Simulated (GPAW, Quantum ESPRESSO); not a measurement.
## CdF2 (Fm-3m): the F K absorption edge

Aim: the F K edge of CdF2 (Fm-3m) by two routes, a Lanczos recursion (XSpectra) and a sum over empty bands (GPAW), to see which features are robust.

Main program and level: Quantum ESPRESSO 7.5; core-hole supercells, plane-wave PAW PBE (first program; GPAW 26.7.0 follows as the second).

Report form: the programs' logs are mostly left out.

## 1. Set-up

Symmetry: Fm-3m, No. 225, cubic system. Conventional cell: a = 5.388 Å, b = 5.388 Å, c = 5.388 Å, α = 90.00°, β = 90.00°, γ = 90.00°. Cd has 8 F at 2.33 Å nearest. Nearest to F lie 4 Cd at 2.33 Å. Farther neighbours and most contacts between anions are not listed.

## 2. The field without a hole (Quantum ESPRESSO)

The ground state comes first: it tells whether the system has a gap, which decides how the excited electron is treated.

The PAW data sets are made with ld1.x, with reconstruction data.

The input, scf.in:

```
&control
   calculation='scf', prefix='x', pseudo_dir='../pp', outdir='tmp', tprnfor=.true.
/
&system
   ibrav=0, nat=3, ntyp=3, nbnd=17
   ecutwfc=57, ecutrho=560
   occupations='smearing', smearing='mv', degauss=0.015
/
&electrons
   conv_thr=3.0e-08, electron_maxstep=120
   mixing_beta=0.5
/
ATOMIC_SPECIES
Cd 1.0 Cd.pbe-n-kjpaw.UPF
F3 1.0 F.pbe-n-kjpaw.UPF
F 1.0 F.pbe-n-kjpaw.UPF
CELL_PARAMETERS angstrom
  0.00000000 2.69400000 2.69400000
  2.69400000 0.00000000 2.69400000
  2.69400000 2.69400000 0.00000000
ATOMIC_POSITIONS crystal
Cd   0.00000000 0.00000000 0.00000000
F3   0.75000000 0.75000000 0.75000000
F    0.25000000 0.25000000 0.25000000
K_POINTS automatic
9 9 9 0 0 0
```

Command:

```console
OMP_NUM_THREADS=1 mpirun --oversubscribe --bind-to none -np 4 pw.x -nk 4 -in scf.in > scf.out
```

The job ended after 16 s (4 MPI ranks of Arm Neoverse N1, shared host; peak memory 0.14 GiB; 62 s of CPU time).

Absorbing atoms carry a label of their own (element plus a letter or digit), as the spectrum program needs them as separate species.

The mesh shows a gap of 3.10 eV, so the hole is first treated in a charged cell, without the excited electron.

## 3. Spectrum without a core hole, F atom 2 (Quantum ESPRESSO)

This cheap baseline ignores the attraction of the hole: it shows the absorber's empty states as they are in the ground state.

The absorber has 4 Cd at 2.33 Å (tetrahedral, site symmetry -43m).

The input, xspectra.in:

```
&input_xspectra
   calculation='xanes_dipole', edge='K'
   prefix='x', outdir='tmp', xiabs=2, xe0=6.2925
   xonly_plot=.false., x_save_file='xanes.sav'
   xniter=3000, xcheck_conv=20, xerror=0.005
   xcoordcrys=.false., xepsilon(1)=1, xepsilon(2)=0, xepsilon(3)=0
/
&plot
   xnepoint=413, xemin=-10, xemax=45, terminator=.true., cut_occ_states=.true.
   xgamma=0.4
/
&pseudos
   filecore='../F.wfc'
/
&cut_occ
   cut_desmooth=0.1, cut_stepl=0.05, cut_stepu=0.05, cut_ierror=1e-5
/
7 7 7 0 0 0
```

Command:

```console
OMP_NUM_THREADS=1 mpirun --oversubscribe --bind-to none -np 4 xspectra.x -nk 4 -in xspectra.in > xspectra.out
```

Wall time 46 s (4 MPI ranks); peak memory 0.11 GiB.

The F K spectrum, F atom 2, no core hole (energy from the lowest empty level; intensity scaled to a mean of 1 over the first 20 eV; the points at xe0, where the cut of filled states can leave a spike, are interpolated):

| E (eV) | intensity |
| --- | --- |
| -2.0 | 0.03 |
| -1.0 | 0.05 |
| 0.0 | 0.08 |
| 1.0 | 0.19 |
| 2.0 | 0.48 |
| 3.0 | 0.86 |
| 4.0 | 1.53 |
| 5.0 | 1.31 |
| 6.0 | 0.61 |
| 7.0 | 1.57 |
| 8.0 | 0.96 |
| 9.0 | 1.06 |
| 10.0 | 1.94 |
| 11.0 | 2.24 |
| 12.0 | 0.93 |
| 13.0 | 0.64 |
| 14.0 | 0.39 |
| 15.0 | 0.58 |
| 16.0 | 0.74 |
| 17.0 | 0.57 |
| 18.0 | 0.99 |
| 19.0 | 1.58 |
| 20.0 | 1.91 |
| 21.0 | 1.34 |
| 22.0 | 0.91 |
| 23.0 | 0.52 |
| 24.0 | 0.39 |
| 25.0 | 0.39 |
| 26.0 | 0.32 |
| 27.0 | 0.46 |
| 28.0 | 0.68 |
| 29.0 | 0.59 |
| 30.0 | 0.63 |
| 31.0 | 0.45 |
| 32.0 | 0.59 |

Main maxima below 24 eV (height): 4.5 eV (1.88), 7.1 eV (1.60), 11.1 eV (2.25), 15.7 eV (0.77) and 20.0 eV (1.92). A K edge sees empty p states on the absorber.

## 4. Another broadening

The final state's lifetime shortens with energy, so measured features broaden above the edge; the saved Lanczos coefficients are redrawn with a width that grows.

The input, xspectra_plot.in:

```
&input_xspectra
   calculation='xanes_dipole', edge='K'
   prefix='x', outdir='tmp', xiabs=2, xe0=6.2925
   xonly_plot=.true., x_save_file='xanes.sav'
   xniter=3000, xcheck_conv=20, xerror=0.005
   xcoordcrys=.false., xepsilon(1)=1, xepsilon(2)=0, xepsilon(3)=0
/
&plot
   xnepoint=413, xemin=-10, xemax=45, terminator=.true., cut_occ_states=.true.
   gamma_mode='variable', gamma_energy(1)=4, gamma_energy(2)=25, gamma_value(1)=0.3, gamma_value(2)=2.5
/
&pseudos
   filecore='../F.wfc'
/
&cut_occ
   cut_desmooth=0.1, cut_stepl=0.05, cut_stepu=0.05, cut_ierror=1e-5
/
7 7 7 0 0 0
```

Command:

```console
OMP_NUM_THREADS=1 xspectra.x -in xspectra_plot.in > xspectra_plot.out
```

It took 4.8 s on 1 MPI rank; peak memory 0.05 GiB.

With a Lorentzian half width 0.3 eV up to 4 eV, rising linearly to 2.5 eV at 25 eV (counted from xe0, 1.5 eV below the zero used here), the maxima are 2.2 eV (0.57), 4.3 eV (1.80), 7.1 eV (1.28), 10.5 eV (1.67) and 19.6 eV (1.19).

## 5. Supercell without a hole, the energy reference (Quantum ESPRESSO)

The photon energy needs a difference of total energies, so the cell and mesh of the coming hole run are first run without a hole.

The input, scf.in:

```
&control
   calculation='scf', prefix='x', pseudo_dir='../pp', outdir='tmp', tprnfor=.true.
/
&system
   ibrav=0, nat=18, ntyp=2, nbnd=82
   ecutwfc=57, ecutrho=560
   occupations='fixed'
/
&electrons
   conv_thr=1.8e-07, electron_maxstep=120
   mixing_beta=0.5
/
ATOMIC_SPECIES
Cd 1.0 Cd.pbe-n-kjpaw.UPF
F 1.0 F.pbe-n-kjpaw.UPF
CELL_PARAMETERS angstrom
  -2.69400000 -2.69400000 -5.38800000
  -2.69400000 -2.69400000 5.38800000
  -2.69400000 5.38800000 2.69400000
ATOMIC_POSITIONS crystal
Cd   0.00000000 0.00000000 0.00000000
Cd   0.66666667 0.00000000 0.33333333
Cd   0.50000000 0.50000000 0.00000000
Cd   0.33333333 0.00000000 0.66666667
Cd   0.16666667 0.50000000 0.33333333
Cd   0.83333333 0.50000000 0.66666667
F    0.87500000 0.62500000 0.00000000
F    0.54166667 0.62500000 0.33333333
F    0.37500000 0.12500000 0.00000000
F    0.20833333 0.62500000 0.66666667
F    0.04166667 0.12500000 0.33333333
F    0.70833333 0.12500000 0.66666667
F    0.62500000 0.87500000 0.00000000
F    0.29166667 0.87500000 0.33333333
F    0.12500000 0.37500000 0.00000000
F    0.95833333 0.87500000 0.66666667
F    0.79166667 0.37500000 0.33333333
F    0.45833333 0.37500000 0.66666667
K_POINTS automatic
4 3 4 0 0 0
```

Command:

```console
OMP_NUM_THREADS=1 mpirun --oversubscribe --bind-to none -np 4 pw.x -nk 4 -in scf.in > scf.out
```

Wall time 5.3 min (4 MPI ranks); peak memory 0.58 GiB; 21 min of CPU time.

Reference energy: -946065.091 eV with the cores included.

## 6. The atom with a core hole (Quantum ESPRESSO)

The final state has one core electron fewer, so a PAW data set is made for an atom with that hole.

The input, F.pbe-n-kjpaw-1sch.ld1.in:

```
&input
   title='F', zed=9., rel=1, iswitch=3, dft='PBE',
   config='1s1 2s2 2p6'
/
&inputp
   file_pseudopw='F.pbe-n-kjpaw-1sch.UPF', author='',
   lpaw=.true.,
   pseudotype=3,
   lloc=-1,
   rcloc=0.9,
   which_augfun='PSQ',
   rmatch_augfun_nc=.true.,
   nlcc=.true.,
   new_core_ps=.true.,
   rcore=0.7,
   tm=.true.,
   zval=8,
   lgipaw_reconstruction=.true., use_paw_as_gipaw=.true.
/
4
2S  1  0  2.00  0.00  1.00  1.30  0.0
2S  1  0  0.00  0.40  1.00  1.30  0.0
2P  2  1  6.00  0.00  0.90  1.40  0.0
2P  2  1  0.00  0.15  0.90  1.40  0.0
```

Command:

```console
ld1.x < F.pbe-n-kjpaw-1sch.ld1.in > F.pbe-n-kjpaw-1sch.ld1.out
```

Elapsed: 0.72 s, on 1 MPI rank; peak memory 0.12 GiB.

Removing the core electron and adding it to the valence shell costs the free atom 685.1 eV.

## 7. Supercell with FCH, F atom 2 (Quantum ESPRESSO)

The holes are 6.6 Å apart. The excited electron is left out and a uniform background balances the charge.

Edit scf.in of step 5 so:

```diff
@@ -4,5 +4,6 @@
 &system
-   ibrav=0, nat=18, ntyp=2, nbnd=82
+   ibrav=0, nat=18, ntyp=3, nbnd=82
    ecutwfc=57, ecutrho=560
    occupations='fixed'
+   tot_charge=1
 /
@@ -14,2 +15,3 @@
 Cd 1.0 Cd.pbe-n-kjpaw.UPF
+F0 1.0 F.pbe-n-kjpaw-1sch.UPF
 F 1.0 F.pbe-n-kjpaw.UPF
@@ -26,3 +28,3 @@
 Cd   0.83333333 0.50000000 0.66666667
-F    0.87500000 0.62500000 0.00000000
+F0   0.87500000 0.62500000 0.00000000
 F    0.54166667 0.62500000 0.33333333
```

Command:

```console
OMP_NUM_THREADS=1 mpirun --oversubscribe --bind-to none -np 4 pw.x -nk 4 -in scf.in > scf.out
```

It took 4.6 min on 4 MPI ranks; peak memory 0.59 GiB.

Energy with the hole: -945380.690 eV, cores included.

## 8. Spectrum with FCH, F atom 2 (Quantum ESPRESSO)

The Lanczos recursion gives the spectrum without computing empty bands; each polarisation needs a run of its own on the full k mesh. xe0 is set between filled and empty states, and states below it are cut. The file of filecore holds the core orbital, taken from the hole-free data set.

Edit xspectra.in of step 3 so:

```diff
@@ -2,3 +2,3 @@
    calculation='xanes_dipole', edge='K'
-   prefix='x', outdir='tmp', xiabs=2, xe0=6.2925
+   prefix='x', outdir='tmp', xiabs=2, xe0=6.3548
    xonly_plot=.false., x_save_file='xanes.sav'
@@ -17,2 +17,2 @@
 /
-7 7 7 0 0 0
+4 4 4 0 0 0
```

xspectra_1.in, as its differences from xspectra.in of step 8:

```diff
@@ -5,3 +5,3 @@
    xniter=3000, xcheck_conv=20, xerror=0.005
-   xcoordcrys=.false., xepsilon(1)=1, xepsilon(2)=0, xepsilon(3)=0
+   xcoordcrys=.false., xepsilon(1)=0, xepsilon(2)=0, xepsilon(3)=1
 /
```

Command:

```console
OMP_NUM_THREADS=1 mpirun --oversubscribe --bind-to none -np 4 xspectra.x -nk 4 -in xspectra.in > xspectra.out
```

It took 6.4 min on 4 MPI ranks; peak memory 0.43 GiB; 26 min of CPU time.

The F K spectrum, F atom 2, full core hole (charged cell) (energy from the lowest empty level; intensity scaled to a mean of 1 over the first 20 eV; the points at xe0, where the cut of filled states can leave a spike, are interpolated):

| E (eV) | intensity |
| --- | --- |
| -2.0 | 0.03 |
| -1.4 | 0.04 |
| -0.8 | 0.05 |
| -0.2 | 0.06 |
| 0.4 | 0.10 |
| 1.0 | 0.15 |
| 1.6 | 0.27 |
| 2.2 | 0.46 |
| 2.8 | 0.83 |
| 3.4 | 1.50 |
| 4.0 | 1.86 |
| 4.6 | 1.17 |
| 5.2 | 0.65 |
| 5.8 | 0.52 |
| 6.4 | 1.01 |
| 7.0 | 1.56 |
| 7.6 | 1.13 |
| 8.2 | 0.92 |
| 8.8 | 1.19 |
| 9.4 | 1.63 |
| 10.0 | 2.05 |
| 10.6 | 1.53 |
| 11.2 | 1.14 |
| 11.8 | 0.67 |
| 12.4 | 0.49 |
| 13.0 | 0.44 |
| 13.6 | 0.38 |
| 14.2 | 0.41 |
| 14.8 | 0.57 |
| 15.4 | 0.94 |
| 16.0 | 0.97 |
| 16.6 | 0.88 |
| 17.2 | 0.96 |
| 17.8 | 1.37 |
| 18.4 | 1.96 |
| 19.0 | 1.95 |
| 19.6 | 1.45 |
| 20.2 | 1.17 |
| 20.8 | 1.05 |
| 21.4 | 0.73 |
| 22.0 | 0.58 |
| 22.6 | 0.53 |
| 23.2 | 0.44 |
| 23.8 | 0.42 |
| 24.4 | 0.37 |
| 25.0 | 0.37 |
| 25.6 | 0.41 |
| 26.2 | 0.45 |
| 26.8 | 0.64 |
| 27.4 | 0.71 |
| 28.0 | 0.81 |
| 28.6 | 0.97 |
| 29.2 | 0.96 |
| 29.8 | 0.82 |
| 30.4 | 0.69 |
| 31.0 | 0.71 |
| 31.6 | 0.84 |

Main maxima below 24 eV (height): 3.9 eV (1.87), 7.0 eV (1.56), 10.1 eV (2.05), 15.7 eV (1.02) and 18.6 eV (2.01). 

The hole costs E(hole) − E(ground) = 684.40 eV, and the lowest empty level of the hole cell lies at 7.77 eV, which puts the zero at 692.18 eV. One term is added: -9.97 eV, since the hole is spin-paired here and a spin-polarised one costs that much less in the free atom (computed apart). The photon energy is then 682.21 eV. The functional and the charged cell's background leave an error of a few eV in such absolute values.

## 9. Another broadening

Edit xspectra_plot.in of step 4 so:

```diff
@@ -2,3 +2,3 @@
    calculation='xanes_dipole', edge='K'
-   prefix='x', outdir='tmp', xiabs=2, xe0=6.2925
+   prefix='x', outdir='tmp', xiabs=2, xe0=6.3548
    xonly_plot=.true., x_save_file='xanes.sav'
@@ -17,2 +17,2 @@
 /
-7 7 7 0 0 0
+4 4 4 0 0 0
```

Command:

```console
OMP_NUM_THREADS=1 xspectra.x -in xspectra_plot.in > xspectra_plot.out
```

The job ended after 3 s (1 MPI rank; peak memory 0.04 GiB).

With a Lorentzian half width 0.3 eV up to 4 eV, rising linearly to 2.5 eV at 25 eV (counted from xe0, 1.4 eV below the zero used here), the maxima are 3.9 eV (1.93), 7.0 eV (1.33), 9.8 eV (1.54) and 18.6 eV (1.26).

## 10. Supercell with XCH, F atom 2 (Quantum ESPRESSO)

The holes are 6.6 Å apart. The excited electron is kept in the cell, where it fills the lowest empty states and screens the hole.

Changed against the first core-hole run: core hole to XCH.

Edit scf.in of step 7 so:

```diff
@@ -4,6 +4,5 @@
 &system
-   ibrav=0, nat=18, ntyp=3, nbnd=82
+   ibrav=0, nat=18, ntyp=3, nbnd=97
    ecutwfc=57, ecutrho=560
-   occupations='fixed'
-   tot_charge=1
+   occupations='smearing', smearing='gaussian', degauss=0.003
 /
```

Command:

```console
OMP_NUM_THREADS=1 mpirun --oversubscribe --bind-to none -np 4 pw.x -nk 4 -in scf.in > scf.out
```

Run time: 5 min. Hardware: 4 MPI ranks; peak memory 0.6 GiB.

Energy with the hole: -945371.813 eV, cores included.

## 11. Excitation energy, F atom 2 (Quantum ESPRESSO)

With the excited electron kept in the cell the system stays neutral, and the energy difference is an excitation energy by itself. In a small cell that electron takes up a good share of the lowest empty band, or all of one, which shifts the value from the true onset.

The total-energy difference is 693.28 eV. With the free-atom term of -9.97 eV for this edge, the photon energy is 683.31 eV.

## 12. Ground state of the crystal (GPAW)

The second program starts from its own ground state, on the same cell and functional.

The input, scf.py:

```python
import numpy as np
from ase import Atoms
from ase.parallel import parprint, paropen
from gpaw import GPAW, PW, FermiDirac, Mixer, MixerDif, setup_paths
from gpaw.test import gen
setup_paths.insert(0, '.')
gen('F', name='nch1s', xcname='PBE', corehole=(1, 0, 0), write_xml=True)
from gpaw.mpi import world
world.barrier()

atoms = Atoms('CdF2',
    cell=[[0, 2.694, 2.694],
     [2.694, 0, 2.694],
     [2.694, 2.694, 0]],
    scaled_positions=[[0, 0, 0],
     [0.75, 0.75, 0.75],
     [0.25, 0.25, 0.25]],
    pbc=True)
atoms.calc = calc = GPAW(legacy_gpaw=True, mode=PW(500, force_complex_dtype=True), xc='PBE', setups={1: 'nch1s'},
    kpts={'size': (8, 8, 8), 'gamma': True}, occupations=FermiDirac(0.05),
    charge=0, mixer=Mixer(0.1, 5, 50), maxiter=150,
    convergence={'density': 0.0001, 'eigenstates': 1e-6}, txt='scf.txt')
energy = atoms.get_potential_energy() + calc.get_reference_energy()
ef = calc.get_fermi_level()
out = dict(energy=energy, fermi=ef, forces=atoms.get_forces().tolist())
parprint(f'all-electron energy {energy:.4f} eV, Fermi level {ef:.4f} eV')
ev = np.array([[calc.get_eigenvalues(k, s) for k in range(len(calc.get_ibz_k_points()))] for s in range(calc.get_number_of_spins())])
out['homo'], out['lumo'], out['counts'] = ev[ev < ef].max(), ev[ev > ef].min(), sorted(set((ev < ef).sum((0, 2)).tolist()))
out['filled'] = (ev[:, 0] < ef).sum(1).tolist()
import json
with paropen('out.json', 'w') as f:
    json.dump(out, f)
```

Command:

```console
OMP_NUM_THREADS=1 mpirun -n 4 gpaw python scf.py
```

The mesh shows a gap of 3.07 eV, so the hole is first treated in a charged cell, without the excited electron.

## 13. Spectrum without a core hole, F atom 2 (GPAW)

Without a hole the spectrum is the empty density of states of the right symmetry on the absorber, weighted by matrix elements. It needs only the small cell and serves as the baseline. The data set with a hole of occupation 0 only carries the core orbital.

The input, xas.py:

```python
import numpy as np
from ase import Atoms
from ase.parallel import parprint, paropen
from gpaw import GPAW, PW, FermiDirac, Mixer, MixerDif, setup_paths
from gpaw.test import gen
setup_paths.insert(0, '.')
gen('F', name='nch1s', xcname='PBE', corehole=(1, 0, 0), write_xml=True)
from gpaw.mpi import world
world.barrier()

atoms = Atoms('CdF2',
    cell=[[0, 2.694, 2.694],
     [2.694, 0, 2.694],
     [2.694, 2.694, 0]],
    scaled_positions=[[0, 0, 0],
     [0.75, 0.75, 0.75],
     [0.25, 0.25, 0.25]],
    pbc=True)
atoms.calc = calc = GPAW(legacy_gpaw=True, mode=PW(500, force_complex_dtype=True), xc='PBE', setups={1: 'nch1s'},
    kpts={'size': (8, 8, 8), 'gamma': True}, occupations=FermiDirac(0.02),
    charge=0, mixer=Mixer(0.1, 5, 50), maxiter=150,
    convergence={'density': 0.0001, 'eigenstates': 1e-6}, txt='scf.txt')
energy = atoms.get_potential_energy() + calc.get_reference_energy()
ef = calc.get_fermi_level()
out = dict(energy=energy, fermi=ef, forces=atoms.get_forces().tolist())
parprint(f'all-electron energy {energy:.4f} eV, Fermi level {ef:.4f} eV')
ev = np.array([[calc.get_eigenvalues(k, s) for k in range(len(calc.get_ibz_k_points()))] for s in range(calc.get_number_of_spins())])
out['homo'], out['lumo'], out['counts'] = ev[ev < ef].max(), ev[ev > ef].min(), sorted(set((ev < ef).sum((0, 2)).tolist()))
out['filled'] = (ev[:, 0] < ef).sum(1).tolist()

from ase.units import Ha
from gpaw.xas import dipole_matrix_elements
nb = int(calc.get_number_of_electrons() / 2) + 27
top = nb
nscf = calc.fixed_density(kpts={'size': (7, 7, 7), 'gamma': True},
    convergence={'eigenstates': 1.0}, txt='nscf.txt')
nscf.diagonalize_full_hamiltonian(nbands=nb)
cell = atoms.cell.array
ops = [cell.T @ U.T @ np.linalg.inv(cell.T) for U in nscf.wfs.kd.symmetry.op_scc]
filled = [13]  # bands filled in the ground state, by spin
E = np.arange(-25, 34, 0.1)
fwhm = np.interp(E, [4, 25], [0.9, 3.5])
Y, X, zero, highest = 0, 0, 1e9, 1e9
for spin in range(nscf.get_number_of_spins()):
    wfs = nscf.wfs
    mine = wfs.bd.get_slice()  # this rank's bands
    A = dipole_matrix_elements(wfs.setups[1])
    eps = np.zeros((wfs.kd.nibzkpts, nb))
    d = np.zeros((3, A.shape[1], wfs.kd.nibzkpts, nb), complex)
    for kpt in wfs.kpt_u:
        if kpt.s == spin and 1 in kpt.P_ani:
            eps[kpt.k, mine] = kpt.eps_n * Ha
            d[:, :, kpt.k, mine] = (kpt.weight * wfs.nspins / 2) ** 0.5 * np.inner(A, kpt.P_ani[1])
    world.sum(eps)
    world.sum(d)
    T = np.einsum('amkn,bmkn->abkn', d, d.conj()).real
    T = sum(np.einsum('ai,ijkn,bj->abkn', R, T, R) for R in ops) / len(ops)
    empty = np.ones_like(eps, bool) & (np.arange(nb) >= filled[spin])
    zero, highest = min(zero, eps[empty].min()), min(highest, eps[:, top - 1].min())
    lines = [(eps, T, empty)] if spin == 0 else lines + [(eps, T, empty)]
for eps, T, empty in lines:
    f = np.einsum('aakn->akn', T).reshape(3, -1)
    x = eps.ravel() - zero
    w = np.interp(x, E, fwhm) / 2.35482
    g = np.exp(-0.5 * ((E[:, None] - x) / w) ** 2) / (w * (2 * np.pi) ** 0.5)
    Y = Y + (f * empty.ravel()) @ g.T
    X = X + (f * ~empty.ravel()) @ g.T
out.update(E=E.round(2).tolist(), xas=Y.tolist(), xes=X.tolist(), zero=zero, valid=highest - zero, nk=len(eps), nb=nb)
for i in range(0, len(E), 10):
    parprint(f'{E[i]:7.2f}', *(f'{v:10.3e}' for v in Y[:, i]))
import json
with paropen('out.json', 'w') as f:
    json.dump(out, f)
```

Command:

```console
OMP_NUM_THREADS=1 mpirun -n 4 gpaw python xas.py
```

The F K spectrum, F atom 2, no core hole (energy from the lowest empty level; intensity scaled to a mean of 1 over the first 20 eV):

| E (eV) | intensity |
| --- | --- |
| -2.0 | 0.00 |
| -1.0 | 0.00 |
| 0.0 | 0.01 |
| 1.0 | 0.10 |
| 2.0 | 0.41 |
| 3.0 | 0.79 |
| 4.0 | 1.82 |
| 5.0 | 1.35 |
| 6.0 | 0.45 |
| 7.0 | 1.45 |
| 8.0 | 0.88 |
| 9.0 | 1.05 |
| 10.0 | 2.00 |
| 11.0 | 2.13 |
| 12.0 | 1.10 |
| 13.0 | 0.48 |
| 14.0 | 0.37 |
| 15.0 | 0.51 |
| 16.0 | 0.67 |
| 17.0 | 0.81 |
| 18.0 | 1.20 |
| 19.0 | 1.60 |
| 20.0 | 1.65 |
| 21.0 | 1.33 |
| 22.0 | 0.90 |
| 23.0 | 0.59 |
| 24.0 | 0.43 |
| 25.0 | 0.39 |
| 26.0 | 0.44 |
| 27.0 | 0.53 |
| 28.0 | 0.62 |
| 29.0 | 0.67 |
| 30.0 | 0.74 |
| 31.0 | 0.91 |
| 32.0 | 1.11 |

Main maxima below 24 eV (height): 4.4 eV (2.21), 7.1 eV (1.46), 10.6 eV (2.27) and 19.6 eV (1.69). 

The same matrix elements for filled bands give the F K emission of F atom 2 (ground-state approximation; energy from the lowest empty level, largest value 1):

| E (eV) | emission |
| --- | --- |
| -24.00 | 0.00 |
| -23.25 | 0.00 |
| -22.50 | 0.00 |
| -21.75 | 0.00 |
| -21.00 | 0.00 |
| -20.25 | 0.00 |
| -19.50 | 0.00 |
| -18.75 | 0.00 |
| -18.00 | 0.00 |
| -17.25 | 0.00 |
| -16.50 | 0.00 |
| -15.75 | 0.00 |
| -15.00 | 0.00 |
| -14.25 | 0.00 |
| -13.50 | 0.00 |
| -12.75 | 0.00 |
| -12.00 | 0.00 |
| -11.25 | 0.00 |
| -10.50 | 0.00 |
| -9.75 | 0.00 |
| -9.00 | 0.03 |
| -8.25 | 0.18 |
| -7.50 | 0.12 |
| -6.75 | 0.12 |
| -6.00 | 0.33 |
| -5.25 | 0.62 |
| -4.50 | 0.59 |
| -3.75 | 0.89 |
| -3.00 | 0.54 |
| -2.25 | 0.02 |
| -1.50 | 0.00 |
| -0.75 | 0.00 |
| 0.00 | 0.00 |
| 0.75 | 0.00 |
| 1.50 | 0.00 |
| 2.25 | 0.00 |
| 3.00 | 0.00 |

Emission maxima: -8.0 eV (0.19), -5.0 eV (0.67) and -3.4 eV (1.00).

(Part 1 of 2 ends here.)

[Logs are printed without paths, hosts, clocks, repeated set-up lines and the standing remarks that a program may print on its own settings, such as how far it seeks lower states.]

[Hosts, paths, dates, database ids (printed as entryN), source tags and the programs' standing remarks are cut or masked in the printed files.]

[Lists of maxima count a maximum above −3 eV only where it reaches 4 % of the highest in the window and stands out from its surroundings by 2 % of it (1.5 % where it reaches 55 %); shoulders and weaker maxima are passed over, and of the rest the first, up to two pre-edge ones and the few strongest are named.]
